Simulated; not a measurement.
**Ir(100) / 4 layers LiF / Ir(100): current against voltage**

Aim: the current through Ir(100) / 4 layers LiF / Ir(100) against voltage, with the density solved under bias.

Program: an electronic-structure code. Level of theory: plane-wave DFT, PBE+D3(BJ), PAW files; relaxation of a short slab with its lowest layers held; PAW set soft_1, in the first sound run; inputs show where later runs differ. Results are calculated unless marked as measured.

## 1. The structure

The cell holds 16 atoms: 8 Ir, 4 F and 4 Li. Its edges and angles: a = 2.715 Å, b = 2.715 Å, c = 38.651 Å, α = 90.0°, β = 90.0°, γ = 90.0°. It derives from LiF and Ir. Vacuum lies along c.

## 2. Relaxing the junction's middle

The distances at the junction aren't known in advance. A short slab of four layers a side finds them cheaply; its lowest layers are held. D3(BJ) dispersion is added in case the barrier binds weakly; it also acts between the metal's atoms, where it tends to overbind.

Contents of input.yaml:

```yaml
crystal:
  lattice:
    - [2.7148657757, 0.0, 0.0]
    - [0.0, 2.7148657757, 0.0]
    - [0.0, 0.0, 38.6507035162]
  atoms:
    - { symbol: Ir, position: [0.5, 0.5, 0.1552365016] }
    - { symbol: Ir, position: [0.0, 0.0, 0.2049044203] }
    - { symbol: Ir, position: [0.5, 0.5, 0.254572339] }
    - { symbol: Ir, position: [0.0, 0.0, 0.3042402578] }
    - { symbol: F, position: [0.0, 0.0, 0.3792712335] }
    - { symbol: Li, position: [0.5, 0.5, 0.3792712335] }
    - { symbol: F, position: [0.5, 0.5, 0.4338843276] }
    - { symbol: Li, position: [0.0, 0.0, 0.4338843276] }
    - { symbol: F, position: [0.0, 0.0, 0.4884974216] }
    - { symbol: Li, position: [0.5, 0.5, 0.4884974216] }
    - { symbol: F, position: [0.5, 0.5, 0.5431105156] }
    - { symbol: Li, position: [0.0, 0.0, 0.5431105156] }
    - { symbol: Ir, position: [0.5, 0.5, 0.6181414914] }
    - { symbol: Ir, position: [0.0, 0.0, 0.6678094101] }
    - { symbol: Ir, position: [0.5, 0.5, 0.7174773288] }
    - { symbol: Ir, position: [0.0, 0.0, 0.7671452475] }
kpoints:
  mp_grid: { grid: [9, 9, 1] }
hamiltonian:
  xc: pbe
  dispersion: d3bj
  pseudopotentials: { kind: paw, paw: { folder: soft_1 } }
scf:
  occupations: { method: fermi_dirac, width: 0.1 }
relax:
  f_tol: 0.03
  max_steps: 80
  constraints: [{ sites: [0, 1] }]
output:
  write_potential: true
  write_density: true
  volumetric_format: npy
```

Run with:

```
> dft run input.yaml --threads 4 --pin off --max-ram 15360MiB --backend cpu --events-out ev --progress --plain --runs-dir out
```

Numbers of over 12 decimals in the logs are rounded to 6 here.

Output:

```text
Warning: crystal.symmetry: narrowed to the stabiliser of the relax constraints — unitary ops 16 → 8; lowered at sites 0, 1, 14, 15 (the operations that carried what is held of a site onto what its image site leaves free; the constrained walk keeps no symmetry that its constraints do not admit)
Engine: dft, aarch64-unknown-linux-gnu
Pseudopotentials: kind: paw
Pseudopotential: Ir, paw, valence charge 17, recommended cutoff 420 eV (normal), soft_1/Ir.paw
Pseudopotential: F, paw, valence charge 7, recommended cutoff 420 eV (normal), soft_1/F.paw
Pseudopotential: Li, paw, valence charge 3, recommended cutoff 420 eV (normal), soft_1/Li.paw
Functional definition: PBE
  parameter kappa = 0.804
  parameter beta = 0.066725
  exchange = pbe_x(kappa = kappa, mu = beta*pi^2/3)
  correlation = pbe_c(beta = beta)
Crystal: 16 atoms, lattice volume = 284.875 Å³
Basis set: ecut = 420 eV, 5669 PW (Γ), exchange–correlation on 40×40×540 points (8 copies of the dense FFT grid, shifted against one another)
Bands: 106, of which v1, the nominal top of the filled ones, is band 88 counted from 1 (87 counted from 0)
Symmetry: 8 space group operations
k-points: 15 of 81
Non-local potential: Ir, projectors of the file, l = 0: 3, l = 1: 2, l = 2: 2, l = 3: 1
Non-local potential: F, projectors of the file, l = 0: 2, l = 1: 2, l = 2: 1
Non-local potential: Li, projectors of the file, l = 0: 3, l = 1: 2, l = 2: 1
PAW form: soft (Blöchl's): semilocal exchange-correlation on the pseudo side does not see the compensation charge
PAW one-centre angular grid: Ir, 590 points (default); XC on 64 Gauss nodes
PAW one-centre angular grid: F, 110 points (default); XC on 64 Gauss nodes
PAW one-centre angular grid: Li, 110 points (default); XC on 96 Gauss nodes
Initial density: superposition of atomic densities (neutral atoms: chi_scale 0, normalization atom)
Initial wavefunctions: pseudopotential atomic-orbital guess
Functional: x = pbe(κ = 0.804, μ = 0.219515), c = pbe(β = 0.066725)
SCF iter   1: F=—  HF=-99563.876093 eV  |F-HF|=—  |Δ(HF+E_count)|=         —  Δρ=6.61e-2  dr2=3.36e1  ethr=3.10e-3  ⟨swp⟩=7.7  Hψ=6575  notcnv=0  defer=13
preconditioner: auto → LDOS  [metal: Δε(μ)=0.019 eV  Ē_g=8.308 eV  σ=0.100 eV  W_gap=0.05  n_scr=82 (ndim 8)  ℏωp=21.6 eV  f_vac=0.301  D(μ)=11.61/eV (n_scr^D=100)  β→1.0]
SCF iter   2: F=—  HF=-99564.784159 eV  |F-HF|=—  |Δ(HF+E_count)|=   9.08e-1  Δρ=1.01e-1  dr2=1.95e1  ethr=3.10e-3  ⟨swp⟩=3.6  Hψ=3917  notcnv=0  defer=45
SCF iter   3: F=—  HF=-99559.773473 eV  |F-HF|=—  |Δ(HF+E_count)|=    5.01e0  Δρ=1.44e-2  dr2=1.01e0  ethr=3.10e-3  ⟨swp⟩=2.3  Hψ=2890  notcnv=0  defer=52
SCF iter   4: F=—  HF=-99559.663005 eV  |F-HF|=—  |Δ(HF+E_count)|=   1.10e-1  Δρ=5.39e-3  dr2=3.08e-1  ethr=5.77e-4  ⟨swp⟩=2.3  Hψ=2635  notcnv=0  defer=54
SCF iter   5: F=—  HF=-99559.632995 eV  |F-HF|=—  |Δ(HF+E_count)|=   3.00e-2  Δρ=1.63e-3  dr2=5.66e-2  ethr=1.75e-4  ⟨swp⟩=2.1  Hψ=2525  notcnv=0  defer=56
SCF iter   6: F=—  HF=-99559.632700 eV  |F-HF|=—  |Δ(HF+E_count)|=   2.95e-4  Δρ=7.90e-4  dr2=3.23e-3  ethr=3.21e-5  ⟨swp⟩=1.9  Hψ=2013  notcnv=0  defer=56
SCF iter   7: F=—  HF=-99559.632503 eV  |F-HF|=—  |Δ(HF+E_count)|=   1.98e-4  Δρ=2.59e-4  dr2=2.59e-4  ethr=1.84e-6  ⟨swp⟩=2.5  Hψ=2538  notcnv=0  defer=56
SCF iter   8: F=-99559.632478 eV  HF=-99559.632483 eV  |F-HF|=5.05e-6  |Δ(HF+E_count)|=   2.03e-5  Δρ=7.43e-5  dr2=1.65e-5  ethr=1.28e-8  ⟨swp⟩=12.0  Hψ=15373  notcnv=0
SCF 1 converged in 8 iterations: F = -99559.632478 eV  dr2 = 1.65e-5
  greatest PAW one-centre occupation: 1.000 electrons in one spin orbital (limit 2), on the Ir atom at site 13 (counted from 0), in its partial waves of l = 0
relax step   1: F+E_penalty+E_count = -99559.63247763 eV  Δ(F+E_penalty+E_count) = +0.000e0 eV  max|allowed force component| = 7.969e-1 eV/Å  Δτ_max = 0.0000 Å  (8 SCF iters, dr2 threshold 2.25e-5 eV, accepted)
Initial density: handed on by an earlier stage of this run
Initial wavefunctions: those handed on with the density
iter 1 solved again at ethr=2.16e-3 eV; its pass at ethr=3.10e-3 eV (dr2=3.80e0 eV) is discarded
SCF iter   1: F=—  HF=-99559.698031 eV  |F-HF|=—  |Δ(HF+E_count)|=         —  Δρ=1.03e-2  dr2=3.81e0  ethr=2.16e-3  ⟨swp⟩=1.0  Hψ=6264  notcnv=0  defer=26
preconditioner: auto → LDOS  [metal: Δε(μ)=0.046 eV  Ē_g=9.026 eV  σ=0.100 eV  W_gap=0.11  n_scr=82 (ndim 8)  ℏωp=22.4 eV  f_vac=0.311  D(μ)=12.41/eV (n_scr^D=110)  β→1.0]
SCF iter   2: F=—  HF=-99559.674440 eV  |F-HF|=—  |Δ(HF+E_count)|=   2.36e-2  Δρ=4.53e-3  dr2=1.71e-1  ethr=2.16e-3  ⟨swp⟩=2.0  Hψ=1720  notcnv=0  defer=26
SCF iter   3: F=—  HF=-99559.647881 eV  |F-HF|=—  |Δ(HF+E_count)|=   2.66e-2  Δρ=2.05e-3  dr2=2.69e-2  ethr=9.74e-5  ⟨swp⟩=2.8  Hψ=3327  notcnv=0  defer=48
SCF iter   4: F=—  HF=-99559.641768 eV  |F-HF|=—  |Δ(HF+E_count)|=   6.11e-3  Δρ=5.06e-4  dr2=3.25e-3  ethr=1.53e-5  ⟨swp⟩=2.8  Hψ=3051  notcnv=0  defer=52
SCF iter   5: F=—  HF=-99559.641591 eV  |F-HF|=—  |Δ(HF+E_count)|=   1.77e-4  Δρ=2.29e-4  dr2=5.36e-4  ethr=1.85e-6  ⟨swp⟩=2.5  Hψ=2351  notcnv=0  defer=52
SCF iter   6: F=—  HF=-99559.641606 eV  |F-HF|=—  |Δ(HF+E_count)|=   1.52e-5  Δρ=7.91e-5  dr2=4.94e-5  ethr=3.04e-7  ⟨swp⟩=1.9  Hψ=2023  notcnv=0  defer=52
SCF iter   7: F=-99559.641606 eV  HF=-99559.641608 eV  |F-HF|=2.63e-6  |Δ(HF+E_count)|=   2.23e-6  Δρ=1.94e-5  dr2=3.90e-6  ethr=2.26e-8  ⟨swp⟩=13.2  Hψ=15437  notcnv=0
SCF 2 converged in 7 iterations: F = -99559.641606 eV  dr2 = 3.90e-6
  Residual-converged pass: ⟨swp⟩=1.0  Hψ=1650  notcnv=0  max |occ|·‖R‖ = 7.0e-9 eV (tolerance 1.0e-8 eV)  dr2=3.90e-6  dr2_onsite=3.27e-8  max |Δocc| = 5.5e-11
  greatest PAW one-centre occupation: 1.000 electrons in one spin orbital (limit 2), on the Ir atom at site 2 (counted from 0), in its partial waves of l = 0
relax step   2: F+E_penalty+E_count = -99559.64160577 eV  Δ(F+E_penalty+E_count) = -9.128e-3 eV  max|allowed force component| = 9.075e-1 eV/Å  Δτ_max = 0.1918 Å  (7 SCF iters, dr2 threshold 3.97e-5 eV, accepted)
iter 1 solved again at ethr=6.26e-4 eV; its pass at ethr=3.10e-3 eV (dr2=1.10e0 eV) is discarded
SCF iter   1: F=—  HF=-99559.777596 eV  |F-HF|=—  |Δ(HF+E_count)|=         —  Δρ=9.74e-3  dr2=1.10e0  ethr=6.26e-4  ⟨swp⟩=1.2  Hψ=5822  notcnv=0  defer=43
preconditioner: auto → LDOS  [metal: Δε(μ)=0.039 eV  Ē_g=8.908 eV  σ=0.100 eV  W_gap=0.10  n_scr=82 (ndim 8)  ℏωp=22.4 eV  f_vac=0.310  D(μ)=12.44/eV (n_scr^D=110)  β→1.0]
SCF iter   2: F=—  HF=-99559.746379 eV  |F-HF|=—  |Δ(HF+E_count)|=   3.12e-2  Δρ=3.28e-3  dr2=1.17e-1  ethr=6.26e-4  ⟨swp⟩=2.0  Hψ=1850  notcnv=0  defer=43
SCF iter   3: F=—  HF=-99559.742076 eV  |F-HF|=—  |Δ(HF+E_count)|=   4.30e-3  Δρ=2.35e-3  dr2=2.60e-2  ethr=6.65e-5  ⟨swp⟩=2.2  Hψ=2837  notcnv=0  defer=46
SCF iter   4: F=—  HF=-99559.735970 eV  |F-HF|=—  |Δ(HF+E_count)|=   6.11e-3  Δρ=6.29e-4  dr2=2.71e-3  ethr=1.48e-5  ⟨swp⟩=2.9  Hψ=3204  notcnv=0  defer=46
SCF iter   5: F=—  HF=-99559.735566 eV  |F-HF|=—  |Δ(HF+E_count)|=   4.05e-4  Δρ=2.42e-4  dr2=2.13e-4  ethr=1.54e-6  ⟨swp⟩=2.7  Hψ=2552  notcnv=0  defer=46
SCF iter   6: F=-99559.735570 eV  HF=-99559.735591 eV  |F-HF|=2.13e-5  |Δ(HF+E_count)|=   2.53e-5  Δρ=7.14e-5  dr2=3.39e-5  ethr=2.92e-8  ⟨swp⟩=12.0  Hψ=15595  notcnv=0
SCF 3 converged in 6 iterations: F = -99559.735570 eV  dr2 = 3.39e-5
relax step   3: F+E_penalty+E_count = -99559.73556978 eV  Δ(F+E_penalty+E_count) = -9.396e-2 eV  max|allowed force component| = 1.350e-1 eV/Å  Δτ_max = 0.1924 Å  (6 SCF iters, dr2 threshold 5.15e-5 eV, accepted)
[...]
relax step   4: F+E_penalty+E_count = -99559.74576063 eV  Δ(F+E_penalty+E_count) = -1.019e-2 eV  max|allowed force component| = 7.094e-2 eV/Å  Δτ_max = 0.1108 Å  (8 SCF iters, dr2 threshold 1.14e-6 eV, accepted)
[...]
relax step   5: F+E_penalty+E_count = -99559.75717580 eV  Δ(F+E_penalty+E_count) = -1.142e-2 eV  max|allowed force component| = 6.904e-2 eV/Å  Δτ_max = 0.1956 Å  (10 SCF iters, accepted)
[...]
relax step   6: F+E_penalty+E_count = -99559.76079027 eV  Δ(F+E_penalty+E_count) = -3.614e-3 eV  max|allowed force component| = 4.758e-2 eV/Å  Δτ_max = 0.1416 Å  (8 SCF iters, dr2 threshold 1.32e-6 eV, accepted)
[...]
relax step   7: F+E_penalty+E_count = -99559.76112707 eV  Δ(F+E_penalty+E_count) = -3.368e-4 eV  max|allowed force component| = 1.697e-2 eV/Å  Δτ_max = 0.0176 Å  (6 SCF iters, dr2 threshold 1.08e-6 eV, accepted)
iter 1 solved again at ethr=5.56e-10 eV; its pass at ethr=3.10e-3 eV (dr2=9.78e-7 eV) is discarded
SCF iter   1: F=—  HF=-99559.761525 eV  |F-HF|=—  |Δ(HF+E_count)|=         —  Δρ=1.46e-5  dr2=9.87e-7  ethr=5.56e-10  ⟨swp⟩=1.4  Hψ=3821  notcnv=0  defer=57
preconditioner: auto → LDOS  [metal: Δε(μ)=0.041 eV  Ē_g=9.079 eV  σ=0.100 eV  W_gap=0.10  n_scr=82 (ndim 8)  ℏωp=22.4 eV  f_vac=0.320  D(μ)=12.44/eV (n_scr^D=110)  β→1.0]
SCF iter   2: F=—  HF=-99559.761128 eV  |F-HF|=—  |Δ(HF+E_count)|=   3.97e-4  Δρ=2.70e-5  dr2=1.45e-6  ethr=5.56e-10  ⟨swp⟩=3.0  Hψ=2675  notcnv=0  defer=57
SCF iter   3: F=—  HF=-99559.761128 eV  |F-HF|=—  |Δ(HF+E_count)|=   2.79e-7  Δρ=6.17e-6  dr2=1.49e-7  ethr=5.56e-10  ⟨swp⟩=2.7  Hψ=2195  notcnv=0  defer=57
SCF iter   4: F=-99559.761128 eV  HF=-99559.761128 eV  |F-HF|=1.08e-8  |Δ(HF+E_count)|=   7.44e-8  Δρ=3.55e-6  dr2=3.50e-8  ethr=5.68e-11  ⟨swp⟩=10.8  Hψ=11336  notcnv=0
SCF 8 converged in 4 iterations: F = -99559.761128 eV  dr2 = 3.50e-8
relax step   8: F+E_penalty+E_count = -99559.76112775 eV  Δ(F+E_penalty+E_count) = -6.750e-7 eV  max|allowed force component| = 1.704e-2 eV/Å  Δτ_max = 0.0000 Å  (4 SCF iters, accepted)
NSCF: frozen V_eff on 15 k-points
the band table was solved once a step of the walk had ended and its energy, with any forces and stress, was formed, with the checks that follow a solve (8188 applications of the Hamiltonian). They found nothing against the state; the energy, forces and stress were not computed again (output.eigenvalues in the input reference)
WARN: The output density's exchange-correlation potential varies sharply where the density is thin. Do not read a vacuum level from v_tot or v_xc, or from such a field of the output density. On a cell that repeats whose density bears no net charge and no dipole along the vacuum's axis use v_es (v_loc + v_h of the components); under efield.dipole_correction with no amplitude use v_es + v_field, which holds any externa [...]
SCF converged after 4 iterations
Free energy (F): -99559.761128 eV
Harris-Foulkes:  -99559.761128 eV  (|F-HF|=1.08e-8)
Internal energy: -99559.366534 eV  (E = F + TS)
E sigma→0 (E₀):  -99559.563831 eV
Entropy (-TS):   -0.394593 eV (-24.662 meV/atom)
Fermi energy:    9.208674 eV
--- Per-component energies (eV) ---
  E_band       = -3153.917145
  E_kinetic    = 5182.207488
  E_local      = -240121.785948  (includes V_loc(G=0)·N_el)
  E_nonlocal   = 1793.620287
  E_hartree    = 117547.671267
  E_xc         = -2185.526269
  E_vxc        = -2494.029531  (∫ρ·V_xc dr)
  E_paw        = -75039.937756  (= ΣΔE_a)
  E_vpaw       = -2609.242081  (= ΣTr[D̂ρ^β])
  E_aug_tail   = 0.006562  (compensation charges beyond the density's cutoff)
  E_ewald      = 93270.443888
  E_disp       = -6.066052  (pairwise vdW)
  E_smearing   = -0.394593  (= −TS)
  E_closure    = -0.000000  (closes the sum)
  Σ components = -99559.761128   (vs F -99559.761128, Δ=0.00e0)
--- Forces (eV/Å), atoms counted from 1 ---
  atom   1  Ir     0.00000000     0.00000000     0.79172167
  atom   2  Ir    -0.00000000     0.00000000    -0.78529824
  atom   3  Ir    -0.00000000     0.00000000    -0.00451670
  atom   4  Ir     0.00000000     0.00000000    -0.01109333
  atom   5  F     -0.00000000     0.00000000     0.01173582
  atom   6  Li     0.00000000     0.00000000     0.00358114
  atom   7  F     -0.00000000     0.00000000    -0.01508943
  atom   8  Li    -0.00000000     0.00000000     0.00747309
  atom   9  F     -0.00000000     0.00000000    -0.01632118
  atom  10  Li     0.00000000     0.00000000     0.01703626
  atom  11  F     -0.00000000     0.00000000     0.00023921
  atom  12  Li     0.00000000     0.00000000    -0.00005535
  atom  13  Ir    -0.00000000     0.00000000     0.00199505
  atom  14  Ir     0.00000000     0.00000000    -0.00765749
  atom  15  Ir    -0.00000000     0.00000000     0.00616443
  atom  16  Ir    -0.00000000     0.00000000     0.00008841
  max |Σ_I F_I| component: 3.36e-6 eV/Å
--- Band table (eV; the first three rows and the last of 15) ---
  k-point 0: bands = [... 84 lower, 8.8827, 9.0492, 9.0547, 9.0547, 9.0718, 9.0718, 9.4835, 9.5570, ... 14 higher]
  k-point 1: bands = [... 84 lower, 8.1784, 8.2680, 8.2774, 8.3577, 9.1456, 9.1533, 9.4905, 9.5268, ... 14 higher]
  k-point 2: bands = [... 84 lower, 8.1999, 8.2197, 8.3628, 8.3753, 9.0806, 9.1057, 9.3179, 9.3342, ... 14 higher]
  k-point 14: bands = [... 84 lower, 9.9663, 9.9915, 10.3482, 10.4036, 10.8353, 10.8794, 11.0666, 11.1194, ... 14 higher]
--- Relaxed structure (8 steps of the walk, 8 accepted, 0 SCFs on fresh bases) ---
  F+E_penalty+E_count = -99559.76112775 eV   max|allowed force component| = 1.704e-2 eV/Å
  atoms:
    - { symbol: Ir, position: [0.5, 0.5, 0.155237] }
    - { symbol: Ir, position: [0.0, 0.0, 0.204904] }
    - { symbol: Ir, position: [0.5, 0.5, 0.255012] }
    - { symbol: Ir, position: [0, 0.0, 0.302815] }
    - { symbol: F, position: [0, 0.0, 0.373004] }
    - { symbol: Li, position: [0.5, 0.5, 0.372057] }
    - { symbol: F, position: [0.5, 0.5, 0.426291] }
    - { symbol: Li, position: [0, 0.0, 0.426423] }
    - { symbol: F, position: [0, 0.0, 0.479738] }
    - { symbol: Li, position: [0.5, 0.5, 0.479445] }
    - { symbol: F, position: [0.5, 0.5, 0.532930] }
    - { symbol: Li, position: [0, 0.0, 0.533753] }
    - { symbol: Ir, position: [0.5, 0.5, 0.603493] }
    - { symbol: Ir, position: [0, 0.0, 0.651186] }
    - { symbol: Ir, position: [0.5, 0.5, 0.701811] }
    - { symbol: Ir, position: [0, 0.0, 0.749392] }
```

The job ended after 91 s (4 threads of Arm Neoverse V2, shared host; peak memory 1.1 GiB).

This run has no spin polarisation, although Ir can carry a moment.

The steps of the relaxation:

```csv
step,energy less that of the first step (eV),largest force component (eV/Å)
1,0.0000,0.7969
2,-0.0091,0.9075
3,-0.1031,0.1350
4,-0.1133,0.0709
5,-0.1247,0.0690
6,-0.1283,0.0476
7,-0.1286,0.0170
8,-0.1286,0.0170
```

The atoms that moved most (Å):

```csv
atom,dx,dy,dz,length
Ir16,0.000,0.000,-0.686,0.686
Ir14,0.000,0.000,-0.643,0.643
Ir15,0.000,0.000,-0.605,0.605
Ir13,0.000,0.000,-0.566,0.566
F11,0.000,0.000,-0.393,0.393
Li12,0.000,0.000,-0.362,0.362
Li10,0.000,0.000,-0.350,0.350
F9,0.000,0.000,-0.339,0.339
```

This step gave:

- free energy: -99559.7611 eV
- energy at zero smearing: -99559.5638 eV
- Fermi energy: 9.209 eV

The largest force component on a free atom ends at 0.017 eV/Å, under the tolerance of 0.03, after 8 steps.

(Part 1 of 2 ends here.)

[Logs are printed without paths, hosts, clocks, repeated set-up lines and the standing remarks that a program may print on its own settings, such as how far it seeks lower states.]

[Hosts, paths, dates, database ids (printed as entryN), source tags and the programs' standing remarks are cut or masked in the printed files.]
